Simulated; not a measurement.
# GaAs(1−x)P(x) (zinc blende start): ε0 against x, fitted and tested on a withheld row

System: GaAs(1−x)P(x) (zinc blende start). Ordered cells of 8 atoms, one for each x, each relaxed inside the symmetry of its start. From the study “Lattice and modes of GaAs(1−x)P(x) (zinc blende start)”.

Method: DFT LDA, scalar-relativistic, plane waves, PAW; PAW set soft_1. Settings shared by all rows: cutoff 420 eV, 6×6×6 k-mesh. In at least one run the field response is not settled by the k meshes in reach, so its dielectric tensor, Born charges and longitudinal modes are rough. The PAW files were made for PBE; the program adapts parts of them to the functional of the run, but their partial waves stay those of PBE, an approximation that was not tested in this session.

Levels at the zone centre of the cell, translations apart; modes folded in from the zone edge are among them, so a column need not follow one mode; no LO-TO term but where the field is named.

Results; the value marked ? is withheld:

```csv
x,ε0
0,16.669
0.25,?
0.5,13.794
0.75,13.104
1,12.489
```

Q: Choose a law, fit it, and give the withheld ε0 (x = 0.25).

**Law.** Alloy properties are written as the straight line between the end members (for lattice constants, Vegard's rule) less a bowing term b x (1 − x). In symbols, y = c0 (1 − x) + c1 x − c2 x (1 − x).

**Fit.** Least squares on 4 rows gives c0 = 16.6575, c1 = 12.5236 and c2 = 2.90909.

```csv
x,computed,fit,computed − fit
0,16.669,16.6575,0.0115
0.5,13.794,13.8633,-0.0693
0.75,13.104,13.0116,0.0924
1,12.489,12.5236,-0.0346
```

The bowing parameter is b = c2 = 2.91; at x = 0.5 it moves the value by -5 % from the straight line.

**Prediction.** At x = 0.25 the law predicts 15.0786. The computed value is 14.954, 0.1246 below the prediction (0.8 % of it). The row lies between fitted rows, so this is an interpolation.

Wall times in the study that this comes from, which may hold more runs than are used here (LDA, 8 atoms, k-mesh 6×6×6, cutoff 420 eV), all on 4 threads of Arm Neoverse V1, shared host:

| run | formula | runs | wall time |
| --- | --- | --- | --- |
| cell relaxation | GaAs | 2 | 19 to 32 s each |
| DFPT phonons | GaAs | 1 | 3.7 min |
| cell relaxation | GaP | 2 | 9.7 to 22 s each |
| DFPT phonons | GaP | 1 | 1.9 min |
| cell relaxation | Ga2AsP | 2 | 37 to 59 s each |
| DFPT phonons | Ga2AsP | 1 | 8.6 min |
| cell relaxation | Ga4As3P | 2 | 23 to 30 s each |
| DFPT phonons | Ga4As3P | 1 | 6.6 min |
| cell relaxation | Ga4AsP3 | 2 | 13 to 27 s each |
| DFPT phonons | Ga4AsP3 | 1 | 4.8 min |

[Logs are printed without paths, hosts, clocks, repeated set-up lines and the standing remarks that a program may print on its own settings, such as how far it seeks lower states.]

[Hosts, paths, dates, database ids (printed as entryN), source tags and the programs' standing remarks are cut or masked in the printed files.]
